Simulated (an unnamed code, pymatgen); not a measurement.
# From a powder pattern to the unit cell

Radiation: neutrons of λ = 1.225 Å. One phase. It contains Zn, Cu and Ti.

Calculated pattern (pymatgen): kinematic powder neutron diffraction, constant wavelength, bound coherent scattering lengths of natural elements, Lorentz factor 1/(sin² θ cos θ), nuclear scattering alone, isotropic B of 0.64 Å² (Zn), 0.5 Å² (Cu) and 0.74 Å² (Ti). Listed are lines of intensity 2 or more between 10° and 80°.

2θ in degrees (relative intensity): 18.953 (54), 23.399 (100), 27.390 (5.9), 33.137 (40), 33.521 (62), 38.450 (13), 40.964 (33), 43.510 (14), 46.088 (26), 47.852 (31), 51.647 (15), 53.666 (38), 56.524 (4.8), 57.933 (16), 59.197 (13), 59.442 (42), 60.174 (11), 66.423 (6.5), 67.111 (21), 68.390 (24), 69.546 (10), 70.443 (8.6), 72.828 (8.1), 74.502 (21), 75.810 (10), 76.270 (5.2), 79.448 (25)

Q: What are the crystal system, the lattice parameters and the possible space groups?

A cell with hexagonal axes accounts for every line: 1/d² = 4(h² + hk + k²)/(3a²) + l²/c². Least squares over the listed lines gives 4/(3a²) = 0.072253 and 1/c² = 0.037352 Å⁻².

| 2θ (°) | 1/d² obs | hkl | 1/d² calc |
| --- | --- | --- | --- |
| 18.953 | 0.07226 | 100 | 0.07225 |
| 23.399 | 0.10961 | 101 | 0.10961 |
| 27.390 | 0.14941 | 002 | 0.14941 |
| 33.137 | 0.21676 | 110 | 0.21676 |
| 33.521 | 0.22166 | 102 | 0.22166 |
| 38.450 | 0.28901 | 200 | 0.28901 |
| 40.964 | 0.32637 | 201 | 0.32637 |
| 43.510 | 0.36618 | 112 | 0.36617 |
| 46.088 | 0.40843 | 103 | 0.40842 |
| 47.852 | 0.43842 | 202 | 0.43842 |
| 51.647 | 0.50578 | 210 | 0.50577 |
| 53.666 | 0.54312 | 211 | 0.54313 |
| 56.524 | 0.59763 | 004 | 0.59764 |
| 57.933 | 0.62519 | 203 | 0.62518 |
| 59.197 | 0.65028 | 300 | 0.65028 |
| 59.442 | 0.65518 | 212 | 0.65518 |
| 60.174 | 0.66990 | 104 | 0.66989 |
| 66.423 | 0.79969 | 302 | 0.79969 |
| 67.111 | 0.81440 | 114 | 0.81440 |
| 68.390 | 0.84193 | 213 | 0.84194 |
| 69.546 | 0.86703 | 220 | 0.86704 |
| 70.443 | 0.88664 | 204 | 0.88665 |
| 72.828 | 0.93929 | 310 | 0.93929 |
| 74.502 | 0.97665 | 311 | 0.97664 |
| 75.810 | 1.00606 | 105 | 1.00606 |
| 76.270 | 1.01645 | 222 | 1.01645 |
| 79.448 | 1.08871 | 312 | 1.08870 |

Cell: a = 4.2958 Å, c = 5.1742 Å; volume 82.7 Å³.

In the true structure no condition holds for general hkl: the lattice is primitive. Further conditions: hhl: l=2n (conditions on zones mark glide planes, those on rows screw axes). Absences alone leave P31c, P-31c, P6_3mc, P-62c and P6_3/mmc; intensities must choose among them.

The lines alone don't give the cell's content. In the model, 2 formula units of TiZnCu fill the cell, 13.8 Å³ a site, density 7.10 g/cm³.

Structure used (TiZnCu, P6_3/mmc (no. 194)):

```csv
site,atom,x,y,z
2d,Zn,1/3,2/3,3/4
2a,Cu,0,0,0
2c,Ti,1/3,2/3,1/4
```

A made-up structure: cell and coordinates come from a PBEsol relaxation of a made-up starting structure.

Run times and hardware (TiZnCu), all on 4 threads of Arm Neoverse V2, shared host:

| program | run | level | atoms | k-mesh | cutoff | wall time |
| --- | --- | --- | --- | --- | --- | --- |
| pymatgen | neutron powder pattern | – | – | – | – | 1.3 s |
| unnamed code | cell relaxation | PBEsol, spin-polarised | 6 | 7×7×5 | 420 eV | 17 s |

[Logs are printed without paths, hosts, clocks, repeated set-up lines and the standing remarks that a program may print on its own settings, such as how far it seeks lower states.]

[A formula made up here can match a known compound.]
